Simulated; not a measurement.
## I(V) of Ag(111) / 5.0 Å / 2 layers Cd(0001) / 5.0 Å / Ag(111)

Aim: the current through Ag(111) / 5.0 Å / 2 layers Cd(0001) / 5.0 Å / Ag(111) against voltage, with the density solved under bias.

Calculated with an electronic-structure code; plane-wave DFT, PBE, PAW files; density and current solved under bias between two reservoirs (Landauer), atoms on ideal sites; PAW set soft_1.

## 1. The starting structure

The cell holds 24 atoms: 22 Ag and 2 Cd. Its edges and angles: a = 2.889 Å, b = 2.889 Å, c = 74.169 Å, α = 90.0°, β = 90.0°, γ = 120.0°. It derives from Ag and Cd. Regions: left lead, 11 atoms (11 Ag); right lead, 11 atoms (11 Ag); film, 2 atoms (2 Cd). Vacuum lies along c.

## 2. With a voltage probe of 100 meV

The density is solved on a 8×8 mesh with one point along the slab's normal, since vacuum closes the cell; the transmission takes a finer 14×14 mesh, because tunnelling weighs small parts of the zone. The current is taken at 300 K, and the energy step of 0.036 eV resolves that Fermi function; the density is filled with the wider smearing of 0.1 eV, which the coarser mesh needs. The outer part of each lead acts as a reservoir. The middle film gets a voltage probe: a level width of 0.1 eV and a Fermi level of its own, at which no net current enters it.

input.yaml

```yaml
crystal:
  lattice:
    - [2.8893797293, 0.0, 0.0]
    - [-1.4446898646, 2.5022762467, 0.0]
    - [0.0, 0.0, 74.1688834672]
  atoms:
    - { symbol: Ag, position: [0.0, 0.0, 0.0943792015] }
    - { symbol: Ag, position: [0.3333333333, 0.6666666667, 0.1261872666] }
    - { symbol: Ag, position: [0.6666666667, 0.3333333333, 0.1579953316] }
    - { symbol: Ag, position: [0.0, 0.0, 0.1898033967] }
    - { symbol: Ag, position: [0.3333333333, 0.6666666667, 0.2216114617] }
    - { symbol: Ag, position: [0.6666666667, 0.3333333333, 0.2534195268] }
    - { symbol: Ag, position: [0.0, 0.0, 0.2852275918] }
    - { symbol: Ag, position: [0.3333333333, 0.6666666667, 0.3170356569] }
    - { symbol: Ag, position: [0.6666666667, 0.3333333333, 0.3488437219] }
    - { symbol: Ag, position: [0.0, 0.0, 0.380651787] }
    - { symbol: Ag, position: [0.3333333333, 0.6666666667, 0.412459852] }
    - { symbol: Cd, position: [0.6666666667, 0.3333333333, 0.4798735674] }
    - { symbol: Cd, position: [0.3333333333, 0.6666666667, 0.5201264326] }
    - { symbol: Ag, position: [0.0, 0.0, 0.587540148] }
    - { symbol: Ag, position: [0.3333333333, 0.6666666667, 0.619348213] }
    - { symbol: Ag, position: [0.6666666667, 0.3333333333, 0.6511562781] }
    - { symbol: Ag, position: [0.0, 0.0, 0.6829643431] }
    - { symbol: Ag, position: [0.3333333333, 0.6666666667, 0.7147724082] }
    - { symbol: Ag, position: [0.6666666667, 0.3333333333, 0.7465804732] }
    - { symbol: Ag, position: [0.0, 0.0, 0.7783885383] }
    - { symbol: Ag, position: [0.3333333333, 0.6666666667, 0.8101966033] }
    - { symbol: Ag, position: [0.6666666667, 0.3333333333, 0.8420046684] }
    - { symbol: Ag, position: [0.0, 0.0, 0.8738127334] }
    - { symbol: Ag, position: [0.3333333333, 0.6666666667, 0.9056207985] }
kpoints:
  mp_grid: { grid: [8, 8, 1] }
hamiltonian:
  xc: pbe
  pseudopotentials: { kind: paw, paw: { folder: soft_1 } }
scf:
  occupations: { method: fermi_dirac, width: 0.1 }
  max_iter: 80
output:
  current_voltage:
    leads: [[4, 5], [17, 18]]
    bias: [0.5]
    kmesh: [14, 14]
    de: 0.036
    electrode_ends: [10, 13]
    voltage_probe: { sites: [11, 12], broadening: 0.1 }
  write_potential: true
  write_density: true
  volumetric_format: npy
```

Started as:

```console
dft run input.yaml --threads 4 --pin off --max-ram 15360MiB --backend cpu --events-out ev --progress --plain --runs-dir out
```

Numbers of over 12 decimals in the logs are rounded to 6 here.

Output:

```text
Engine: dft, aarch64-unknown-linux-gnu
Pseudopotentials: kind: paw
Pseudopotential: Ag, paw, valence charge 19, recommended cutoff 420 eV (normal), soft_1/Ag.paw
Pseudopotential: Cd, paw, valence charge 20, recommended cutoff 420 eV (normal), soft_1/Cd.paw
Functional definition: PBE
  parameter kappa = 0.804
  parameter beta = 0.066725
  exchange = pbe_x(kappa = kappa, mu = beta*pi^2/3)
  correlation = pbe_c(beta = beta)
Crystal: 24 atoms, lattice volume = 536.243 Å³
Basis set: ecut = 420 eV, 10447 PW (Γ)
Bands: 275, of which v1, the nominal top of the filled ones, is band 229 counted from 1 (228 counted from 0)
Symmetry: 6 space group operations
Space group: P3m1 (ITA 156), of the structure as read, at distance tolerance 8.1e-5 Å
k-points: 10 of 64 (time reversal used)
Non-local potential: Ag, projectors of the file, l = 0: 3, l = 1: 2, l = 2: 2, l = 3: 1
Non-local potential: Cd, projectors of the file, l = 0: 3, l = 1: 2, l = 2: 2, l = 3: 1
PAW form: soft (Blöchl's): semilocal exchange-correlation on the pseudo side does not see the compensation charge
PAW one-centre angular grid: Ag, 590 points (default); XC on 64 Gauss nodes
PAW one-centre angular grid: Cd, 590 points (default); XC on 64 Gauss nodes
Initial wavefunctions: pseudopotential atomic-orbital guess
Functional: x = pbe(κ = 0.804, μ = 0.219515), c = pbe(β = 0.066725)
SCF iter   1: F=—  HF=-183506.021529 eV  |F-HF|=—  |Δ(HF+E_count)|=         —  Δρ=5.70e-2  dr2=4.64e1  ethr=3.10e-3  ⟨swp⟩=5.4  Hψ=8986  notcnv=0  defer=130
preconditioner: auto → LDOS  [metal: Δε(μ)=0.078 eV  Ē_g=10.227 eV  σ=0.100 eV  W_gap=0.19  n_scr=188 (ndim 8)  ℏωp=26.2 eV  f_vac=0.211  D(μ)=8.44/eV (n_scr^D=38)  β→1.0]
SCF iter   2: F=—  HF=-183508.807669 eV  |F-HF|=—  |Δ(HF+E_count)|=    2.79e0  Δρ=7.91e-2  dr2=2.77e1  ethr=3.10e-3  ⟨swp⟩=2.4  Hψ=5657  notcnv=0  defer=294
SCF iter   3: F=—  HF=-183500.625072 eV  |F-HF|=—  |Δ(HF+E_count)|=    8.18e0  Δρ=9.11e-3  dr2=2.96e-1  ethr=3.10e-3  ⟨swp⟩=2.3  Hψ=4996  notcnv=0  defer=294
SCF iter   4: F=—  HF=-183500.607829 eV  |F-HF|=—  |Δ(HF+E_count)|=   1.72e-2  Δρ=1.58e-3  dr2=1.50e-2  ethr=6.46e-5  ⟨swp⟩=2.0  Hψ=5385  notcnv=0  defer=294
SCF iter   5: F=—  HF=-183500.613186 eV  |F-HF|=—  |Δ(HF+E_count)|=   5.36e-3  Δρ=1.10e-3  dr2=5.87e-3  ethr=3.28e-6  ⟨swp⟩=2.4  Hψ=4979  notcnv=0  defer=294
SCF iter   6: F=—  HF=-183500.612209 eV  |F-HF|=—  |Δ(HF+E_count)|=   9.77e-4  Δρ=2.04e-4  dr2=3.81e-4  ethr=1.28e-6  ⟨swp⟩=2.0  Hψ=4915  notcnv=0  defer=294
SCF iter   7: F=—  HF=-183500.612205 eV  |F-HF|=—  |Δ(HF+E_count)|=   3.93e-6  Δρ=8.45e-5  dr2=4.61e-5  ethr=8.32e-8  ⟨swp⟩=2.5  Hψ=4257  notcnv=0  defer=294
SCF iter   8: F=—  HF=-183500.612058 eV  |F-HF|=—  |Δ(HF+E_count)|=   1.47e-4  Δρ=2.14e-5  dr2=3.75e-6  ethr=1.01e-8  ⟨swp⟩=2.0  Hψ=4678  notcnv=0  defer=294
SCF iter   9: F=—  HF=-183500.612058 eV  |F-HF|=—  |Δ(HF+E_count)|=   2.76e-7  Δρ=7.56e-6  dr2=4.33e-7  ethr=8.19e-10  ⟨swp⟩=2.2  Hψ=4517  notcnv=0  defer=294
SCF iter  10: F=-183500.612059 eV  HF=-183500.612059 eV  |F-HF|=2.46e-8  |Δ(HF+E_count)|=   1.85e-7  Δρ=2.91e-6  dr2=3.83e-8  ethr=2.18e-11  ⟨swp⟩=14.3  Hψ=12839  notcnv=0
SCF 1 converged in 10 iterations: F = -183500.612059 eV  dr2 = 3.83e-8
  greatest PAW one-centre occupation: 1.001 electrons in one spin orbital (limit 2), on the Ag atom at site 15 (counted from 0), in its partial waves of l = 0
bias +0 V, iteration  1: dr2 5.90e-2 eV, mean Fermi level 12.2845 eV
bias +0 V, iteration  2: dr2 2.53e-3 eV, mean Fermi level 12.2799 eV
bias +0 V, iteration  3: dr2 5.91e-4 eV, mean Fermi level 12.2834 eV
bias +0 V, iteration  4: dr2 1.43e-5 eV, mean Fermi level 12.2831 eV
bias +0 V, iteration  5: dr2 1.09e-6 eV, mean Fermi level 12.2834 eV
bias +0 V, iteration  6: dr2 1.03e-7 eV, mean Fermi level 12.2836 eV
bias +0 V, iteration  7: dr2 1.03e-8 eV, mean Fermi level 12.2837 eV
transmission: 100 of 936 steps passed
transmission: 194 of 936 steps passed
[...]
transmission: 936 of 936 steps passed
bias +0.5 V, iteration  1: dr2 1.01e2 eV, mean Fermi level 12.3110 eV
bias +0.5 V, iteration  2: dr2 1.40e1 eV, mean Fermi level 12.2847 eV
bias +0.5 V, iteration  3: dr2 3.01e-1 eV, mean Fermi level 12.2857 eV
bias +0.5 V, iteration  4: dr2 1.19e-3 eV, mean Fermi level 12.2845 eV
bias +0.5 V, iteration  5: dr2 1.97e-5 eV, mean Fermi level 12.2840 eV
bias +0.5 V, iteration  6: dr2 7.43e-6 eV, mean Fermi level 12.2840 eV
bias +0.5 V, iteration  7: dr2 5.63e-7 eV, mean Fermi level 12.2839 eV
bias +0.5 V, iteration  8: dr2 5.49e-8 eV, mean Fermi level 12.2839 eV
transmission: 100 of 936 steps passed
transmission: 194 of 936 steps passed
[...]
transmission: 936 of 936 steps passed
bias +0.5 V, iteration  1: dr2 4.97e-3 eV, mean Fermi level 12.2856 eV
bias +0.5 V, iteration  2: dr2 6.87e-4 eV, mean Fermi level 12.2862 eV
bias +0.5 V, iteration  3: dr2 1.17e-6 eV, mean Fermi level 12.2867 eV
bias +0.5 V, iteration  4: dr2 5.60e-7 eV, mean Fermi level 12.2866 eV
bias +0.5 V, iteration  5: dr2 3.03e-8 eV, mean Fermi level 12.2866 eV
transmission: 100 of 936 steps passed
transmission: 194 of 936 steps passed
[...]
transmission: 936 of 936 steps passed
bias +0.5 V, iteration  1: dr2 1.44e-3 eV, mean Fermi level 12.2857 eV
bias +0.5 V, iteration  2: dr2 1.66e-4 eV, mean Fermi level 12.2854 eV
bias +0.5 V, iteration  3: dr2 2.15e-7 eV, mean Fermi level 12.2852 eV
bias +0.5 V, iteration  4: dr2 1.51e-7 eV, mean Fermi level 12.2852 eV
bias +0.5 V, iteration  5: dr2 5.26e-9 eV, mean Fermi level 12.2852 eV
transmission: 100 of 936 steps passed
transmission: 194 of 936 steps passed
[...]
transmission: 936 of 936 steps passed
WARN: The output density's exchange-correlation potential varies sharply where the density is thin. Do not read a vacuum level from v_tot or v_xc, or from such a field of the output density. On a cell that repeats whose density bears no net charge and no dipole along the vacuum's axis use v_es (v_loc + v_h of the components); under efield.dipole_correction with no amplitude use v_es + v_field, which holds any externa [...]
SCF converged after 10 iterations
Free energy (F): -183500.612059 eV
Harris-Foulkes:  -183500.612059 eV  (|F-HF|=2.46e-8)
Internal energy: -183500.340731 eV  (E = F + TS)
E sigma→0 (E₀):  -183500.476395 eV
Entropy (-TS):   -0.271327 eV (-11.305 meV/atom)
Fermi energy:    12.276525 eV
--- Per-component energies (eV) ---
  E_band       = -8129.879497
  E_kinetic    = 11174.669564
  E_local      = -621585.150757  (includes V_loc(G=0)·N_el)
  E_nonlocal   = 934.156627
  E_hartree    = 309141.800558
  E_xc         = -3814.078436
  E_vxc        = -4823.460890  (∫ρ·V_xc dr)
  E_paw        = -95214.680553  (= ΣΔE_a)
  E_vpaw       = -12113.665433  (= ΣTr[D̂ρ^β])
  E_aug_tail   = 0.008867  (compensation charges beyond the density's cutoff)
  E_ewald      = 215862.933398
  E_smearing   = -0.271327  (= −TS)
  E_closure    = 0.000000  (closes the sum)
  Σ components = -183500.612059   (vs F -183500.612059, Δ=0.00e0)
--- Band table (eV; the first three rows and the last of 10) ---
  k-point 0: bands = [... 225 lower, 9.2330, 9.2807, 9.2807, 9.2807, 9.2807, 9.3511, 9.3511, 9.3511, ... 42 higher]
  k-point 1: bands = [... 225 lower, 9.2042, 9.2983, 9.2983, 9.3708, 9.3708, 9.6523, 9.6576, 10.2681, ... 42 higher]
  k-point 2: bands = [... 225 lower, 9.3868, 9.4113, 9.4113, 10.0004, 10.0032, 10.7260, 10.7308, 11.5405, ... 42 higher]
  k-point 9: bands = [... 225 lower, 14.6214, 14.6220, 14.7456, 14.7556, 14.7892, 14.9452, 14.9496, 15.1815, ... 42 higher]
--- Current–voltage curve ---
  leads      : [4, 5] from 7.00 to 30.59 and [17, 18] from 43.58 to 67.17 Å, reservoirs outside 22.01 and 52.16
  electrodes : end at 30.59 and 43.58 Å
  density    : 293 bands, filled at a thermal energy of 1.000e-1 eV; current at 300 K
  bias (V)   current (A)   every other point   every other energy   edges, levels   drop (V)   electrons moved   misfit (meV)   iterations
        +0      0.0000e0            0.0000e0             0.0000e0        0.0000e0     +0.000            0.00e0           43.5   7
      +0.5     1.2335e-6           9.5945e-7            1.2337e-6      2.3451e-13     +0.482           3.95e-3           43.8   18
  At 0 V the conductance is 2.2385e-6 S, 3.0962e13 S/m².
```

Wall time 8.6 min (4 threads of Arm Neoverse V1, shared host); peak memory 3.7 GiB.

In the SCF lines HF is the Harris–Foulkes energy and dr2 the Hartree energy of the density residual, in eV; the loop may stop once dr2 is under the threshold and the program's other checks hold. Hψ counts applications of the Hamiltonian.

This step gave:

```
free energy                               : -183500.6121 eV
energy at zero smearing                   : -183500.4764 eV
Fermi energy                              : 12.28 eV
conductance at 0 V                        : 3.10e13 S/m²
conductance at 0 V per cell               : 0.02889 G₀
current at 0.5 V                          : 1.23e-6 A
voltage drop at 0.5 V                     : 0.4825 V
cell area                                 : 7.230 Å²
I/V at the lowest positive bias, per cell : 0.03184 G₀
```

Cell area 7.230 Å². Current through one cell, I against bias:

```
bias (V)  current through one cell, I (μA)
   0.000                                 0
   0.500                              1.23
```

Curves for up to five of the biases; the window between the two Fermi levels is ±V/2. Transmission per spin, zone mean against energy, zero at the mean Fermi level; read off at these points:

| energy (eV) | 0 V | 0.5 V |
| --- | --- | --- |
| -0.540 | - | 0.0223 |
| -0.504 | - | 0.0253 |
| -0.432 | - | 0.0269 |
| -0.396 | - | 0.0254 |
| -0.324 | - | 0.0219 |
| -0.288 | 0.0216 | 0.0210 |
| -0.216 | 0.0215 | 0.0210 |
| -0.180 | 0.0221 | 0.0206 |
| -0.144 | 0.0223 | 0.0205 |
| -0.072 | 0.0205 | 0.0185 |
| -0.036 | 0.0191 | 0.0172 |
| 0.000 | 0.0177 | 0.0162 |
| 0.036 | 0.0163 | 0.0156 |
| 0.072 | 0.0155 | 0.0155 |
| 0.144 | 0.0165 | 0.0168 |
| 0.180 | 0.0178 | 0.0184 |
| 0.216 | 0.0199 | 0.0207 |
| 0.288 | 0.0257 | 0.0266 |
| 0.324 | - | 0.0296 |
| 0.396 | - | 0.0346 |
| 0.432 | - | 0.0362 |
| 0.504 | - | 0.0322 |
| 0.540 | - | 0.0296 |

Table of open channels of the leads at 0 V, zone mean by energy, zero at the Fermi level:

| energy (eV) | channels left | channels right |
| --- | --- | --- |
| -0.288 | 0.842 | 0.842 |
| -0.252 | 0.842 | 0.842 |
| -0.216 | 0.842 | 0.842 |
| -0.180 | 0.842 | 0.842 |
| -0.144 | 0.842 | 0.842 |
| -0.108 | 0.842 | 0.842 |
| -0.072 | 0.842 | 0.842 |
| -0.036 | 0.842 | 0.842 |
| 0.000 | 0.842 | 0.842 |
| 0.036 | 0.842 | 0.842 |
| 0.072 | 0.811 | 0.811 |
| 0.108 | 0.811 | 0.811 |
| 0.144 | 0.811 | 0.811 |
| 0.180 | 0.811 | 0.811 |
| 0.216 | 0.811 | 0.811 |
| 0.252 | 0.811 | 0.811 |
| 0.288 | 0.811 | 0.811 |

Table of Hartree potential energy less that at 0 V, planar mean, 0.5 V by z:

```csv
z (Å),"Hartree potential energy less that at 0 V, planar mean, 0.5 V (eV)"
0.0,-0.0012
2.5,0.115
5.0,0.226
7.5,0.251
10.0,0.251
12.5,0.250
15.0,0.248
17.5,0.243
20.0,0.242
22.5,0.242
25.0,0.240
27.5,0.245
30.0,0.241
32.5,0.165
35.0,-0.00619
37.5,-0.0158
40.0,-0.0343
42.5,-0.223
45.0,-0.238
47.5,-0.238
50.0,-0.238
52.5,-0.240
55.0,-0.241
57.5,-0.243
60.0,-0.246
62.5,-0.246
65.0,-0.248
67.5,-0.248
70.0,-0.192
72.5,-0.0785
```

The biased cycles converged, and the potential of a lead differs from one period to the next by at most 44 meV, within some hundredths of an eV as wanted.

By hand: at 0.5 V the transmission averages 0.0182 per spin between −V/2 and V/2, so I ≈ G0 T V = 7.748×10⁻⁵ S × 0.0182 × 0.5 V = 7.0e-7 A, against 1.2e-6 A from the program's sum. The listed transmission is the coherent part alone; the rest of the current passes by way of the voltage probe.

[end of part 1 of 2]

[Logs are printed without paths, hosts, clocks, repeated set-up lines and the standing remarks that a program may print on its own settings, such as how far it seeks lower states.]

[Hosts, paths, dates, database ids (printed as entryN), source tags and the programs' standing remarks are cut or masked in the printed files.]
